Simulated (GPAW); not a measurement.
Computed results, one entry a study.

### Cr2C(OH)2 MXene monolayer: simulated STM images

The cell holds 7 atoms: 2 H, 2 O, 2 Cr and 1 C. Its edges and angles: a = 3.008 Å, b = 3.008 Å, c = 20.531 Å, α = 90.0°, β = 90.0°, γ = 120.0°. Vacuum lies along c.

```xyz
7
Lattice="3.0076 0.0000 0.0000 -1.5038 2.6046 0.0000 0.0000 0.0000 20.5314" Properties=species:S:1:pos:R:3
H     0.0000    1.7364    7.0000
O     0.0000    1.7364    7.9737
Cr    1.5038    0.8682    9.1948
C     0.0000    0.0000   10.2657
Cr    0.0000    1.7364   11.3366
O     1.5038    0.8682   12.5577
H     1.5038    0.8682   13.5314
```

```yaml
method: GPAW, PAW setups; slab in vacuum (and 1 further level or step)
program: GPAW 26.7.0
settings_of_one_run: mode pw, cutoff 500 eV, PBE, k mesh (12, 12), fermi-dirac smearing, smearing width 0.05 eV, nbands 160, dipole on, probe 4.8 Å, height 4 Å, vac 7 Å, STM (-0.5, 0.5) V, collinear spin, starting moments 0 0 2 0 2 0 0 μB
cost: 3 runs, 52 min in all on 1 thread of Arm Neoverse V1, shared host (the runs of this entry)
notes: The images are of Tersoff-Hamann type: an s-wave tip, no tip-sample forces, heights closer than in a microscope. One magnetic start was tried; another order may lie lower. The layer’s cell and atoms come from the relaxation; spin-orbit coupling and temperature are left out.
work_function_both_faces: 1.70 eV
dipole_along_the_normal: 2.3e-4 e Å, near the numerical noise
corrugation_at_minus_0p5_v: 0.0245 Å
corrugation_at_0p5_v: 0.0299 Å as printed, 0.021 Å or less without short-wave noise
```

At 0.5 V GPAW's map carries short-wave noise, which can't be real at this height: without waves under 1.5 Å it spans 0.021 Å against 0.030 Å printed. The reading below uses the filtered value, which may still be too high. In GPAW's constant-current maps the tip height varies by under 0.05 Å at every bias shown (0.025 Å at most), which is near the numerical ripple of the maps: an s-wave tip would see an almost flat surface. Negative sample bias images filled states, positive bias empty ones.

[Logs are printed without paths, hosts, clocks, repeated set-up lines and the standing remarks that a program may print on its own settings, such as how far it seeks lower states.]

[Hosts, paths, dates, database ids (printed as entryN), source tags and the programs' standing remarks are cut or masked in the printed files.]
